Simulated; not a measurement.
Entries from a set of simulations; values are calculated unless marked as measured.

## Pt(100) slab, 5 layers: phonons and vibrational spectra

The cell holds 5 atoms: 5 Pt. Its edges and angles: a = 2.698 Å, b = 2.698 Å, c = 39.480 Å, α = 90.0°, β = 90.0°, γ = 90.0°. It derives from Pt. Vacuum lies along c.

```
method                                                  : DFT PBEsol, scalar-relativistic, plane waves, PAW; PAW set soft_1
program                                                 : unnamed code
settings of one run                                     : cutoff 420 eV, 12×12×1 k-mesh, 2×2×1 q-mesh, Methfessel-Paxton occupations, smearing width 0.2 eV, PAW set soft 1
cost                                                    : 4 runs, 21 min in all on 4 threads of Arm Neoverse V1, shared host (the runs of this entry)
notes                                                   : Values taken over the cell’s volume include its vacuum. The program’s warnings: symmetry narrowed by fft grid and vibrations at or below zero. With no gap, or one that is small against the smearing, the frequencies hang on the k mesh and the smearing, most of all near Kohn anomalies. In a sheet or slab the interpolated bending branch near Γ is rough, since the rotational sum rule isn’t imposed. Spin-orbit coupling is left out, which can matter for the heavy elements here. The PAW files were made for PBE and serve the other functionals too. [rest of the remark cut]
space group after relaxation (within 0.01 Å)            : P4/mmm
area per atom                                           : 1.46 Å²
electronic character                                    : no gap on this mesh
highest optical mode at the zone centre (no LO-TO term) : 184 cm⁻¹
lowest optical zone-centre mode                         : 27.8 cm⁻¹
lowest mode on the q mesh (acoustic modes at Γ apart)   : 27.8 cm⁻¹
highest frequency on the path or at a solved wavevector : 206 cm⁻¹
imaginary modes on the 2×2×1 q mesh                     : none
```

No mode is imaginary at the 3 irreducible wavevectors solved, but between them the interpolated path dips to 17.4i cm⁻¹, so stability is not settled. The optical modes at Γ span 28 to 184 cm⁻¹.

[Logs are printed without paths, hosts, clocks, repeated set-up lines and the standing remarks that a program may print on its own settings, such as how far it seeks lower states.]

[Hosts, paths, dates, database ids (printed as entryN), source tags and the programs' standing remarks are cut or masked in the printed files.]
